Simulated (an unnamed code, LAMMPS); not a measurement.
# Molecular dynamics of Li+ PF6- in diethyl carbonate and 1,3-dioxolane at 300 K (100 atoms), part 3 of 4

Wanted: a short trajectory of Li+ PF6- in diethyl carbonate and 1,3-dioxolane at 300 K (100 atoms) with its pair distributions.

unnamed code; Kohn-Sham DFT, PBE+D4, PAW (set soft_2), plane waves.

The cell: 21 C, 13 O, 42 H, 3 P, 18 F and 3 Li. The network of contacts between molecules at the start is that of the classical potential that made the cell. The density was typed from a rule of thumb and may lie off the real one at this temperature. Sampling is at Γ alone, for a cell whose shortest periodic width is 11 Å.

So far. Step 4 (Dynamics at 300 K): Over the second half of 200 fs the temperature averages 318 K with swings of 17 K r.m.s. From first frame to last H has the largest mean square displacement, 0.68 Å² at the end; the farthest move is 1.85 Å. The run spans 0.20 ps, too short for its means to be equilibrium values.

## 6. Single point at the last frame

The last frame is solved again with fuller output, to read the electronic structure of a thermally displaced geometry.

The input, input.yaml:

```yaml
crystal:
  lattice:
    - [10.57902, 0.0, 0.0]
    - [0.0, 10.57902, 0.0]
    - [0.0, 0.0, 10.57902]
  atoms:
    - { symbol: C, position: [0.15914, 0.08597, 0.40484] }
    - { symbol: C, position: [0.15183, 0.97338, 0.48412] }
    - { symbol: O, position: [0.27708, 0.919, 0.50506] }
    - { symbol: C, position: [0.3109, 0.83169, 0.42173] }
    - { symbol: O, position: [0.25148, 0.78562, 0.33489] }
    - { symbol: O, position: [0.42806, 0.7918, 0.46017] }
    - { symbol: C, position: [0.49166, 0.69003, 0.39557] }
    - { symbol: C, position: [0.63215, 0.71926, 0.3699] }
    - { symbol: H, position: [0.21776, 0.1608, 0.44512] }
    - { symbol: H, position: [0.06944, 0.13565, 0.38337] }
    - { symbol: H, position: [0.21438, 0.06817, 0.3161] }
    - { symbol: H, position: [0.12528, 0.99947, 0.57599] }
    - { symbol: H, position: [0.08441, 0.91074, 0.4444] }
    - { symbol: H, position: [0.48253, 0.6047, 0.45938] }
    - { symbol: H, position: [0.4458, 0.67182, 0.30024] }
    - { symbol: H, position: [0.69146, 0.74484, 0.4468] }
    - { symbol: H, position: [0.63245, 0.8029, 0.31388] }
    - { symbol: H, position: [0.67845, 0.63069, 0.32382] }
    - { symbol: C, position: [0.27655, 0.4323, 0.23853] }
    - { symbol: C, position: [0.17148, 0.43452, 0.13857] }
    - { symbol: O, position: [0.0761, 0.5246, 0.17175] }
    - { symbol: C, position: [0.09067, 0.64562, 0.14038] }
    - { symbol: O, position: [0.15846, 0.68386, 0.0559] }
    - { symbol: O, position: [0.00577, 0.71233, 0.20858] }
    - { symbol: C, position: [0.99449, 0.84022, 0.15547] }
    - { symbol: C, position: [0.89171, 0.89789, 0.23511] }
    - { symbol: H, position: [0.24691, 0.38121, 0.32734] }
    - { symbol: H, position: [0.31457, 0.52578, 0.26051] }
    - { symbol: H, position: [0.35908, 0.38071, 0.2035] }
    - { symbol: H, position: [0.2093, 0.45421, 0.04195] }
    - { symbol: H, position: [0.12626, 0.33893, 0.13951] }
    - { symbol: H, position: [0.0769, 0.89893, 0.17662] }
    - { symbol: H, position: [0.97071, 0.83736, 0.05521] }
    - { symbol: H, position: [0.87434, 0.99777, 0.22558] }
    - { symbol: H, position: [0.92446, 0.89524, 0.334] }
    - { symbol: H, position: [0.80394, 0.84067, 0.23252] }
    - { symbol: C, position: [0.18679, 0.47073, 0.56131] }
    - { symbol: C, position: [0.22282, 0.5296, 0.6869] }
    - { symbol: O, position: [0.35432, 0.57761, 0.66623] }
    - { symbol: C, position: [0.39373, 0.66769, 0.74507] }
    - { symbol: O, position: [0.33559, 0.70285, 0.84225] }
    - { symbol: O, position: [0.50489, 0.70984, 0.70171] }
    - { symbol: C, position: [0.56557, 0.79323, 0.78327] }
    - { symbol: C, position: [0.63912, 0.89503, 0.70365] }
    - { symbol: H, position: [0.15857, 0.54672, 0.49034] }
    - { symbol: H, position: [0.10177, 0.4097, 0.5762] }
    - { symbol: H, position: [0.26958, 0.40974, 0.53585] }
    - { symbol: H, position: [0.17133, 0.61182, 0.71776] }
    - { symbol: H, position: [0.2297, 0.45403, 0.75907] }
    - { symbol: H, position: [0.4926, 0.82355, 0.84792] }
    - { symbol: H, position: [0.63189, 0.73393, 0.8375] }
    - { symbol: H, position: [0.709, 0.94671, 0.75861] }
    - { symbol: H, position: [0.57238, 0.96745, 0.65382] }
    - { symbol: H, position: [0.6886, 0.84946, 0.62513] }
    - { symbol: C, position: [0.88531, 0.53792, 0.80002] }
    - { symbol: C, position: [0.92256, 0.67813, 0.78939] }
    - { symbol: O, position: [0.95202, 0.68815, 0.65259] }
    - { symbol: C, position: [0.88544, 0.59746, 0.59066] }
    - { symbol: O, position: [0.88842, 0.48728, 0.67517] }
    - { symbol: H, position: [0.78679, 0.53306, 0.83445] }
    - { symbol: H, position: [0.94466, 0.48234, 0.87177] }
    - { symbol: H, position: [0.00957, 0.70493, 0.83773] }
    - { symbol: H, position: [0.84298, 0.74235, 0.81408] }
    - { symbol: H, position: [0.78465, 0.61408, 0.58087] }
    - { symbol: H, position: [0.92214, 0.56583, 0.50041] }
    - { symbol: C, position: [0.55487, 0.28104, 0.76436] }
    - { symbol: C, position: [0.51106, 0.36374, 0.87207] }
    - { symbol: O, position: [0.59476, 0.31932, 0.96924] }
    - { symbol: C, position: [0.70661, 0.26385, 0.90557] }
    - { symbol: O, position: [0.68701, 0.28071, 0.77859] }
    - { symbol: H, position: [0.53526, 0.32271, 0.67069] }
    - { symbol: H, position: [0.52471, 0.18108, 0.76117] }
    - { symbol: H, position: [0.40918, 0.35213, 0.89703] }
    - { symbol: H, position: [0.51629, 0.46311, 0.85855] }
    - { symbol: H, position: [0.78787, 0.31665, 0.93467] }
    - { symbol: H, position: [0.71751, 0.16866, 0.93364] }
    - { symbol: P, position: [0.05625, 0.14184, 0.8316] }
    - { symbol: F, position: [0.92635, 0.13149, 0.9182] }
    [... 16 atom lines left out ...]
    - { symbol: F, position: [0.40174, 0.01895, 0.95342] }
    - { symbol: F, position: [0.46279, 0.83843, 0.07125] }
    - { symbol: F, position: [0.58075, 0.02821, 0.07717] }
    - { symbol: Li, position: [0.81756, 0.31088, 0.65017] }
    - { symbol: Li, position: [0.57787, 0.2102, 0.13921] }
    - { symbol: Li, position: [0.268, 0.80747, 0.96304] }
kpoints:
  mp_grid: { grid: [1, 1, 1] }
hamiltonian:
  xc: pbe
  dispersion: d4
scf:
  occupations: { method: gaussian, width: 0.025 }
output:
  forces: true
  stress: true
  populations: true
  dos:
    method: { smearing: { sigma: 0.08 } }
    de: 0.1
    projected: { site_lists: { C: [C], F: [F], H: [H], Li: [Li], O: [O] } }
  eigenvalues: true
  write_density: true
  write_potential: true
  volumetric_format: npy
```

On the command line:

```console
$ dft run input.yaml --threads 4 --pin off --max-ram 8192MiB --backend cpu --events-out ev --progress --plain --runs-dir out
```

Numbers of over 12 decimals in the logs are rounded to 6 here.

Output:

```text
[...]
Crystal: 100 atoms, lattice volume = 1183.958 Å³
Basis set: ecut = 420 eV, 23031 PW (Γ), exchange–correlation on 144×144×144 points (8 copies of the dense FFT grid, shifted against one another)
Bands: 277, of which v1, the nominal top of the filled ones, is band 177 counted from 1 (176 counted from 0)
Symmetry: 1 space group operations
[...]
k-points: 1
[...]
SCF iter   1: F=—  HF=-30761.426075 eV  |F-HF|=—  |Δ(HF+E_count)|=         —  Δρ=5.08e-3  dr2=4.70e-1  ethr=1.77e-3  ⟨swp⟩=6.0  Hψ=1284  notcnv=0  defer=71
[...]
SCF iter  10: F=-30761.253234 eV  HF=-30761.253234 eV  |F-HF|=2.33e-8  |Δ(HF+E_count)|=   1.42e-8  Δρ=2.61e-6  dr2=7.30e-8  ethr=2.82e-11  ⟨swp⟩=24.0  Hψ=2923  notcnv=0
[...]
SCF 1 converged in 10 iterations: F = -30761.253234 eV  dr2 = 7.30e-8
[...]
WARN: The input density's exchange-correlation potential varies sharply where the density is thin. Do not read a vacuum level from v_tot or v_xc, or from such a field of the output density. On a cell that repeats whose density bears no net charge and no dipole along the vacuum's axis use v_es (v_loc + v_h of the components); [...]
SCF converged after 10 iterations
Free energy (F): -30761.253234 eV
[...]
Internal energy: -30761.253234 eV  (E = F + TS)
E sigma→0 (E₀):  -30761.253234 eV
Fermi energy:    1.362264 eV
[...]
--- Forces (eV/Å), atoms counted from 1 ---
  atom   1  C      1.26119796     2.03598162    -1.99089313
  atom   2  C      0.68860486     0.23884976     0.20172533
  atom   3  O     -0.69764081     0.16777364    -0.31400625
  atom   4  C      1.23610915    -1.55971356     0.10213778
  atom   5  O     -0.22430013     0.29312796     0.05725112
  atom   6  O      0.08106019     0.39999679    -0.16779908
  atom   7  C      0.01191761    -1.00232405    -0.21145124
  atom   8  C     -0.67265128    -1.79176222    -0.79165656
  atom   9  H      0.13601531     0.11741493     0.65026954
  atom  10  H      0.06698446    -0.66757016     0.01561199
  atom  11  H     -0.87154300    -0.14117044     0.23634708
  atom  12  H     -0.67172855     0.19755985     1.56229104
  atom  13  H     -0.40554219    -1.39470889    -0.28387380
  atom  14  H     -0.07672540     0.63377062    -0.72674684
[...]
atom  99  Li     0.13377344     0.07003285    -0.01443608
  atom 100  Li    -0.20860884    -0.06871957     0.52158639
  max |Σ_I F_I| component: 1.51e-4 eV/Å
--- Stress (GPa, compression-positive) ---
        0.106563       0.650761       0.196058
        0.650761       0.070901       0.796958
        0.196059       0.796956       0.075091
  P = ⅓ Tr σ = 0.0842 GPa (0.842 kbar)
--- Band table (eV) ---
[...]
--- Löwdin populations: 100 sites ---
  site symbol       q [e]
     0      C      4.4659
     1      C      4.0645
     2      O      6.2633
[...]
99     Li      2.1921
  spilling = 0.011916 (of n_electrons = 354.000000)
```

Elapsed: 13 s, on 4 threads of Arm Neoverse V2, shared host; peak memory 1.4 GiB.

The program notes that the exchange-correlation potential is rough where the density is thin.

Numbers from this run:

```yaml
free_energy: -30761.2532 eV
free_energy_per_atom: -307.6125 eV/atom
scf_cycles: 10
pressure: 0.08418 GPa
r_m_s_force_component: 0.7033 eV/Å
longest_force: 3.114 eV/Å
fermi_energy: 1.362 eV
spacing_of_highest_filled_and_lowest_empty_level: 4.968 eV
spilling_of_the_projection: 0.01192
```

Length of the force by element:

| element | coordination | atoms | mean length of the force (eV/Å) | spread | least | most |
| --- | --- | --- | --- | --- | --- | --- |
| C | all | 21 | 1.65 | 0.625 | 0.656 | 3.11 |
| F | all | 18 | 0.735 | 0.336 | 0.276 | 1.71 |
| H | all | 42 | 0.873 | 0.473 | 0.0908 | 1.84 |
| Li | all | 3 | 0.363 | 0.169 | 0.152 | 0.566 |
| O | all | 13 | 1.08 | 0.526 | 0.373 | 1.94 |
| P | all | 3 | 1.64 | 0.917 | 0.746 | 2.90 |

Löwdin charges by element (they lack the spilled electrons, 0.042 e an atom on average):

| element | coordination | atoms | mean charge (e) | spread | least | most |
| --- | --- | --- | --- | --- | --- | --- |
| C | all | 21 | -0.0404 | 0.364 | -0.466 | 0.733 |
| F | all | 18 | -0.466 | 0.0144 | -0.494 | -0.438 |
| H | all | 42 | 0.197 | 0.0178 | 0.168 | 0.238 |
| Li | all | 3 | 0.800 | 0.0059 | 0.793 | 0.808 |
| O | all | 13 | -0.344 | 0.0958 | -0.525 | -0.223 |
| P | all | 3 | 2.42 | 0.0184 | 2.39 | 2.44 |

Density of states as counts of states in windows of 1 eV (from the Fermi level), total and the larger projections:

| from (eV) | to (eV) | total | F p | C p | O p | H s | C s |
| --- | --- | --- | --- | --- | --- | --- | --- |
| -18 | -17 | 0.0 | 0.0 | 0.0 | 0.0 | 0.0 | 0.0 |
| -17 | -16 | 3.2 | 0.0 | 0.2 | 0.8 | 0.6 | 1.7 |
| -16 | -15 | 6.8 | 0.0 | 0.5 | 1.4 | 1.2 | 3.6 |
| -15 | -14 | 5.9 | 0.0 | 0.6 | 0.4 | 1.4 | 3.2 |
| -14 | -13 | 0.8 | 0.3 | 0.1 | 0.1 | 0.1 | 0.1 |
| -13 | -12 | 19.1 | 3.2 | 2.7 | 2.9 | 2.8 | 4.3 |
| -12 | -11 | 4.8 | 0.1 | 0.9 | 0.6 | 1.4 | 1.6 |
| -11 | -10 | 13.0 | 3.6 | 2.4 | 2.5 | 1.4 | 1.1 |
| -10 | -9 | 28.5 | 8.9 | 6.6 | 5.9 | 2.2 | 0.7 |
| -9 | -8 | 17.4 | 5.7 | 4.5 | 4.0 | 1.6 | 0.3 |
| -8 | -7 | 35.7 | 18.4 | 7.7 | 5.1 | 2.8 | 0.2 |
| -7 | -6 | 34.4 | 16.2 | 8.6 | 5.2 | 3.2 | 0.1 |
| -6 | -5 | 49.7 | 24.8 | 11.7 | 6.4 | 5.4 | 0.1 |
| -5 | -4 | 35.2 | 14.6 | 8.2 | 6.9 | 4.8 | 0.1 |
| -4 | -3 | 24.0 | 4.0 | 3.8 | 12.4 | 3.4 | 0.1 |
| -3 | -2 | 7.5 | 0.0 | 0.7 | 5.7 | 0.9 | 0.0 |
| -2 | 2 | 0.0 | 0.0 | 0.0 | 0.0 | 0.0 | 0.0 |
| 2 | 3 | 4.0 | 0.1 | 1.2 | 0.8 | 0.5 | 0.2 |
| 3 | 4 | 13.2 | 0.5 | 3.2 | 1.3 | 2.1 | 0.9 |
| 4 | 5 | 20.5 | 0.7 | 4.4 | 1.3 | 4.1 | 1.7 |

The curve was stored every 0.100 eV, coarse against its broadening of 0.08 eV, so these counts are rough.

Between -26 and -18 eV lie 48 more states.

The stored curve holds about 334 of the 354 electrons; the rest, give or take the few that broadening carries across the Fermi level, lie in deeper levels below its range.

Not all projections were asked for or kept, so they needn't add up to the total.

The levels nearest the highest filled one (over half full), pooled over k-points and spins:

| level less the highest filled one (eV) | occupation |
| --- | --- |
| -0.671 | 2 |
| -0.571 | 2 |
| -0.568 | 2 |
| -0.382 | 2 |
| -0.141 | 2 |
| 0 | 2 |
| 4.97 | 0 |
| 5.20 | 0 |
| 5.58 | 0 |
| 5.78 | 0 |
| 5.95 | 0 |
| 6.11 | 0 |

Valence density in the ab plane at fractional z = 0.155, with atoms of C and O and H and F and Li within 0.2 Å of it. It is the smooth field of the valence electrons, not physical close to the nuclei.

Ten steps, logarithmic in the rise over the least value, from '0' (0 e/Å³) to '9' (10 e/Å³), each cell a mean:
```
111101368754444322210000122211
344311257643343211000000123333
555410123321233210000001123455
664310000001233210000001123456
543100000000122100000000111245
543211000000011000000000000135
654332100000000000000000000135
666543200000000000000000000135
456653100000000000000000000012
356642100000000000000000000001
478752110000000000000000000001
478754322110000000000000000001
356655543211000000000000000001
123456654322100000000000000000
012465433332100000000000000000
012554221222100000000000000000
001332100000000000000000000000
000110000000000024300111100000
000000000012331168721222200000
000000000136874247511233200000
000000000148985211100111100000
000000000136874212110000000000
000000012223443233310000000000
000000246543344333320000011110
```
Columns run along a (10.6 Å), rows up along b (10.6 Å). Atoms in or near the plane, at fractional coordinates: C at (0.17, 0.43), O at (0.08, 0.52), C at (0.09, 0.65), C at (0.99, 0.84), H at (0.13, 0.34), F at (0.41, 0.14), Li at (0.58, 0.21).

Electrostatic potential energy in the ab plane at fractional z = 0.155, with atoms of C and O and H and F and Li within 0.2 Å of it. With pseudopotentials it is smooth inside the atoms' cores, unlike the true potential.

Ten even steps from '_' (-41 eV) to '@' (6 eV), each cell a mean:
```
@@@@@@@@@@@@@@==....**==____::**%%@@@@@@@@@@@@@@@@@@@@@@@@@@
%%##**##@@@@@@**--==####++==**##@@@@@@@@@@@@@@@@@@@@%%%%%%%%
::==--**@@@@@@@@@@@@@@%%%%%%%%@@@@@@@@@@@@@@@@@@@@@@%%%%**::
__..##@@@@@@@@@@@@@@@@@@@@@@@@@@@@@@@@@@@@@@@@@@@@@@@@%%--__
__==%%@@@@@@@@@@@@@@@@@@@@@@@@@@@@@@@@@@@@@@@@@@@@@@@@%%++..
++##%%@@@@@@@@@@@@@@@@@@@@@@@@@@@@@@@@@@@@@@@@@@@@@@@@@@%%**
--++****%%@@@@@@@@@@@@@@@@@@@@@@@@@@@@@@@@@@@@@@@@@@@@@@%%**
++--____==%%@@@@@@@@@@@@@@@@@@@@@@@@@@@@@@@@@@@@@@@@@@@@@@##
##::____::%%@@@@@@@@@@@@@@@@@@@@@@@@@@@@@@@@@@@@@@@@@@@@@@@@
%%++..::**%%@@@@@@@@@@@@@@@@@@@@@@@@@@@@@@@@@@@@@@@@@@@@@@@@
%%::__..**%%@@@@@@@@@@@@@@@@@@@@@@@@@@@@@@@@@@@@@@@@@@@@@@@@
%%..____++##%%@@@@@@@@@@@@@@@@@@@@@@@@@@@@@@@@@@@@@@@@@@@@@@
@@**==--....--##%%@@@@@@@@@@@@@@@@@@@@@@@@@@@@@@@@@@@@@@@@@@
@@@@%%**______**%%%%@@@@@@@@@@@@@@@@@@@@@@@@@@@@@@@@@@@@@@@@
@@@@@@##--::++%%%%%%%%%%@@@@@@@@@@@@@@@@@@@@@@@@@@@@@@@@@@@@
@@@@%%--::##%%@@@@@@@@%%@@@@@@@@@@@@@@@@@@@@@@@@@@@@@@@@@@@@
@@@@@@##**%%@@@@@@@@@@@@@@@@@@@@%%%%%%@@@@@@@@@@@@@@@@@@@@@@
@@@@@@@@@@@@@@@@@@@@@@@@@@@@@@%%**++**%%@@@@@@@@@@@@@@@@@@@@
@@@@@@@@@@@@@@@@@@@@@@@@@@@@%%##==..--**%%@@@@@@@@@@@@@@@@@@
@@@@@@@@@@@@@@@@@@@@@@++..--##%%++--==##%%@@@@@@@@@@@@@@@@@@
@@@@@@@@@@@@@@@@@@@@##..____**%%%%##%%%%@@@@@@@@@@@@@@@@@@@@
@@@@@@@@@@@@@@@@@@@@%%==..--##%%@@@@@@@@@@@@@@@@@@@@@@@@@@@@
@@@@@@@@@@@@@@@@@@@@%%##++++**%%%%@@@@@@@@@@@@@@@@@@@@@@@@@@
@@@@@@@@@@@@@@%%++**##++..__::**%%@@@@@@@@@@@@@@@@@@@@@@@@@@
```
Columns run along a (10.6 Å; values clipped at the 3rd and 97th percentile), rows up along b (10.6 Å). Atoms in or near the plane, at fractional coordinates: C at (0.17, 0.43), O at (0.08, 0.52), C at (0.09, 0.65), C at (0.99, 0.84), H at (0.13, 0.34), F at (0.41, 0.14), Li at (0.58, 0.21).

Mean Löwdin charges: C -0.04, F -0.47, H +0.20, Li +0.80, O -0.34, P +2.42 e (they miss 1.2 % of the electrons, so they add up to more than the cell's charge).

The surroundings of C1, which bears the longest force, nearest first, numbered as they follow in the input and with coordinates relative to it.

| atom | x | y | z | distance (Å) | Löwdin charge (e) | Fx | Fy | Fz (eV/Å) |
| --- | --- | --- | --- | --- | --- | --- | --- | --- |
| C1 | 0.00 | 0.00 | 0.00 | 0.00 | -0.47 | 1.26 | 2.04 | -1.99 |
| H9 | 0.62 | 0.79 | 0.43 | 1.09 | 0.19 | 0.14 | 0.12 | 0.65 |
| H10 | -0.95 | 0.53 | -0.23 | 1.11 | 0.21 | 0.07 | -0.67 | 0.02 |
| H11 | 0.58 | -0.19 | -0.94 | 1.12 | 0.19 | -0.87 | -0.14 | 0.24 |
| C2 | -0.08 | -1.19 | 0.84 | 1.46 | -0.06 | 0.69 | 0.24 | 0.20 |
| H13 | -0.79 | -1.85 | 0.42 | 2.06 | 0.20 | -0.41 | -1.39 | -0.28 |
| H12 | -0.36 | -0.92 | 1.81 | 2.06 | 0.24 | -0.67 | 0.20 | 1.56 |
| O3 | 1.25 | -1.77 | 1.06 | 2.41 | -0.26 | -0.70 | 0.17 | -0.31 |
| C4 | 1.61 | -2.69 | 0.18 | 3.14 | 0.71 | 1.24 | -1.56 | 0.10 |
| H32 | -0.87 | -1.98 | -2.41 | 3.24 | 0.21 | 0.53 | -0.52 | -0.47 |
| H35 | -2.48 | -2.02 | -0.75 | 3.29 | 0.18 | -0.05 | -0.33 | 0.04 |
| H27 | 0.93 | 3.12 | -0.82 | 3.36 | 0.18 | 0.14 | 0.68 | -0.82 |
| O5 | 0.98 | -3.18 | -0.74 | 3.41 | -0.45 | -0.22 | 0.29 | 0.06 |

(Continued in part 4 of 4.)

[Logs are printed without paths, hosts, clocks, repeated set-up lines and the standing remarks that a program may print on its own settings, such as how far it seeks lower states.]

[Hosts, paths, dates, database ids (printed as entryN), source tags and the programs' standing remarks are cut or masked in the printed files.]
